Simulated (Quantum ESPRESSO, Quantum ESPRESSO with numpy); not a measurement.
# Strain and the band edges of Cd2SeS (invented, CuAu-ordered zincblende type), part 2 of 2

Wanted: volume and shear deformation potentials of Cd2SeS (invented, CuAu-ordered zincblende type), with elastic constants from the same runs. The cell was relaxed beforehand at this level; its volume lies 3.3 % over that of the starting entry.

Quantum ESPRESSO 7.5; DFT PBE, scalar-relativistic, plane waves, GBRV ultrasoft pseudopotentials.

So far. Step 2 (Ground state): At this level the gap is 0.68 eV on the k-mesh of the self-consistent run, which can miss the band edges. Step 3 (Effective masses): The refined gap is 0.684 eV, within a few meV of the value on the ground-state mesh.

**12. Ground state of the strained cell: along z, +1 %**

A stretch along z gives the potentials and stresses for that axis.

The cell differs from the one that the last finished run ended in (a 4.242 → 4.284 Å, c 6.058 → 6.119 Å).

Input file relax.in:

```
&CONTROL
  calculation   = 'relax'
  prefix        = 'x'
  outdir        = './tmp'
  pseudo_dir    = './pseudo'
  tprnfor       = .true.
  tstress       = .true.
  forc_conv_thr = 1.5d-04
  etot_conv_thr = 1.0d-06
  nstep         = 40
/
&SYSTEM
  ibrav       = 0
  nat         = 4
  ntyp        = 3
  ecutwfc     = 40.0
  ecutrho     = 240.0
  occupations = 'fixed'
  nbnd        = 20
/
&ELECTRONS
  conv_thr         = 1.0d-10
  mixing_beta      = 0.7
  electron_maxstep = 100
/
&IONS
/
ATOMIC_SPECIES
 S      32.0600  S.upf
 Se     78.9710  Se.upf
 Cd    112.4140  Cd.upf
CELL_PARAMETERS angstrom
     4.284436359    0.000000000    0.000000000
     0.000000000    4.284436359    0.000000000
     0.000000000    0.000000000    6.118935635
ATOMIC_POSITIONS crystal
 S      0.000000000   0.000000000   0.000000000
 Se     0.500000000   0.500000000   0.500000000
 Cd     0.000000000   0.500000000   0.238028910
 Cd     0.500000000   0.000000000   0.761971090
K_POINTS automatic
 4 4 4 0 0 0
```

On the command line:

```
> OMP_NUM_THREADS=1 mpirun -n 4 pw.x -nk 4 -in relax.in > relax.out
```

Run time: 64 s. Hardware: 4 MPI ranks of Arm Neoverse N1, shared host; peak memory 0.15 GiB; 4.3 min of CPU time.

**13. Strained cell: along z, +1 %**

Input file bands.in:

```
&CONTROL
  verbosity = 'high'
  calculation   = 'bands'
  prefix        = 'x'
  outdir        = './tmp'
  pseudo_dir    = './pseudo'
/
&SYSTEM
  nbnd = 26
  ibrav       = 0
  nat         = 4
  ntyp        = 3
  ecutwfc     = 40.0
  ecutrho     = 240.0
  occupations = 'fixed'
/
&ELECTRONS
  diago_full_acc = .true.
  diago_thr_init = 1.0d-9
  conv_thr         = 1.0d-10
  mixing_beta      = 0.7
  electron_maxstep = 100
/
ATOMIC_SPECIES
 S      32.0600  S.upf
 Se     78.9710  Se.upf
 Cd    112.4140  Cd.upf
CELL_PARAMETERS angstrom
     4.284436359    0.000000000    0.000000000
     0.000000000    4.284436359    0.000000000
     0.000000000    0.000000000    6.118935635
ATOMIC_POSITIONS crystal
 S      0.000000000   0.000000000   0.000000000
 Se     0.500000000   0.500000000   0.500000000
 Cd     0.000000000   0.500000000   0.238240656
 Cd     0.500000000   0.000000000   0.761759344
K_POINTS crystal
 2
   0.000000000  0.000000000  0.000000000 1
   0.000000000  0.000000000  0.000000000 1
```

On the command line:

```
> OMP_NUM_THREADS=1 mpirun -n 4 pw.x -nk 4 -in bands.in > bands.out
```

Wall time 4.2 s (4 MPI ranks); peak memory 0.15 GiB.

From the highest filled level of the list; bands 1 to 18 are filled. Levels at the listed points:

```csv
k1,k2,k3,band 16 (eV),band 17 (eV),band 18 (eV),band 19 (eV),band 20 (eV),band 21 (eV)
0,0,0,-0.0803,0,0,0.6468,3.416,3.952
0,0,0,-0.0803,0,0,0.6468,3.416,3.952
```

**14. Ground state of the strained cell: along z, -1 %**

The cell differs from the one that the last finished run ended in (c 6.119 → 5.998 Å).

relax.in, as its differences from that of step 12:

```diff
@@ -34,3 +34,3 @@
      0.000000000    4.284436359    0.000000000
-     0.000000000    0.000000000    6.118935635
+     0.000000000    0.000000000    5.997768593
 ATOMIC_POSITIONS crystal
```

On the command line:

```
> OMP_NUM_THREADS=1 mpirun -n 4 pw.x -nk 4 -in relax.in > relax.out
```

Run time: 48 s. Hardware: 4 MPI ranks; peak memory 0.15 GiB; 3.2 min of CPU time.

**15. Strained cell: along z, -1 %**

bands.in, as its differences from that of step 13:

```diff
@@ -30,3 +30,3 @@
      0.000000000    4.284436359    0.000000000
-     0.000000000    0.000000000    6.118935635
+     0.000000000    0.000000000    5.997768593
 ATOMIC_POSITIONS crystal
@@ -34,4 +34,4 @@
  Se     0.500000000   0.500000000   0.500000000
- Cd     0.000000000   0.500000000   0.238240656
- Cd     0.500000000   0.000000000   0.761759344
+ Cd     0.000000000   0.500000000   0.237929901
+ Cd     0.500000000   0.000000000   0.762070099
 K_POINTS crystal
```

On the command line:

```
> OMP_NUM_THREADS=1 mpirun -n 4 pw.x -nk 4 -in bands.in > bands.out
```

It took 4.2 s on 4 MPI ranks; peak memory 0.15 GiB.

From the highest filled level of the list; bands 1 to 18 are filled. Levels at the listed points:

```csv
k1,k2,k3,band 16 (eV),band 17 (eV),band 18 (eV),band 19 (eV),band 20 (eV),band 21 (eV)
0,0,0,-0.0189,0,0,0.7103,3.366,3.897
0,0,0,-0.0189,0,0,0.7103,3.366,3.897
```

**16. Deformation potentials**

Levels of different cells share no zero. Differences between bands need none; single edges are taken against the potential at the nuclei.

This step: DFT PBE, scalar-relativistic, plane waves, GBRV ultrasoft pseudopotentials (Quantum ESPRESSO with numpy post-processing).

Numbers from this step:

```
modulus for uniform scaling (Voigt)     : 50.2 GPa
conduction volume potential             : -3.574 eV, from the electrostatic potential at the nuclei
valence volume potential                : -1.527 eV, from the electrostatic potential at the nuclei
longitudinal constants                  : 77.2, 77.2, 61.8 GPa, along x, y and z of the run's Cartesian frame, ions relaxed
bulk modulus                            : 50.2 GPa
volume deformation potential of the gap : -2.047 eV, dE_gap/dlnV
pressure coefficient of the gap         : 40.8 meV/GPa
```

Central differences at +-0.01; hydro per unit volume strain; mean over a degenerate set; potential at the nuclei: smooth potential under a Gaussian of 0.2 Å, mean over atoms; neither reference gives absolute potentials; axial rows are left out, since a level close to the edge can cross it under strain. Deformation, by row:

```csv
strain,band,point,kx (Å⁻¹),ky (Å⁻¹),kz (Å⁻¹),"dE/d(strain), from the electrostatic potential at the nuclei (eV)",the same from the deepest semicore band (eV),lowest branch less the mean (eV),highest branch less the mean (eV)
hydro,conduction,Γ,0,0,0,-3.574,-,-,-
hydro,valence,Γ,0,0,0,-1.527,-,0,0
```

One per cent more volume, by uniform scaling, moves the gap of 0.68 eV by -20 meV.

**17. Outcome**

```
modulus for uniform scaling (Voigt)     : 50.2 GPa
conduction volume potential             : -3.574 eV, from the electrostatic potential at the nuclei
valence volume potential                : -1.527 eV, from the electrostatic potential at the nuclei
longitudinal constants                  : 77.2, 77.2, 61.8 GPa, along x, y and z of the run's Cartesian frame, ions relaxed
bulk modulus                            : 50.2 GPa
volume deformation potential of the gap : -2.047 eV, dE_gap/dlnV
pressure coefficient of the gap         : 40.8 meV/GPa
```

**Reading.** The gap changes by -2.05 eV per unit of uniform volume strain, and by 41 meV per GPa of hydrostatic pressure. Uniform shrinking of the cell opens the gap. Differences between bands need no reference. Shifts of a single edge depend on the reference, and the one used here is not absolute. Spin–orbit coupling is left out, which can shift and split bands of the heavier elements. The structure was built on a prototype and is not known to exist; its stability against other structures was not tested.

[Launcher and loader lines and one remark on files are left out of these logs.]

[Logs are printed without paths, hosts, clocks, repeated set-up lines and the standing remarks that a program may print on its own settings, such as how far it seeks lower states.]

[Hosts, paths, dates, database ids (printed as entryN), source tags and the programs' standing remarks are cut or masked in the printed files.]
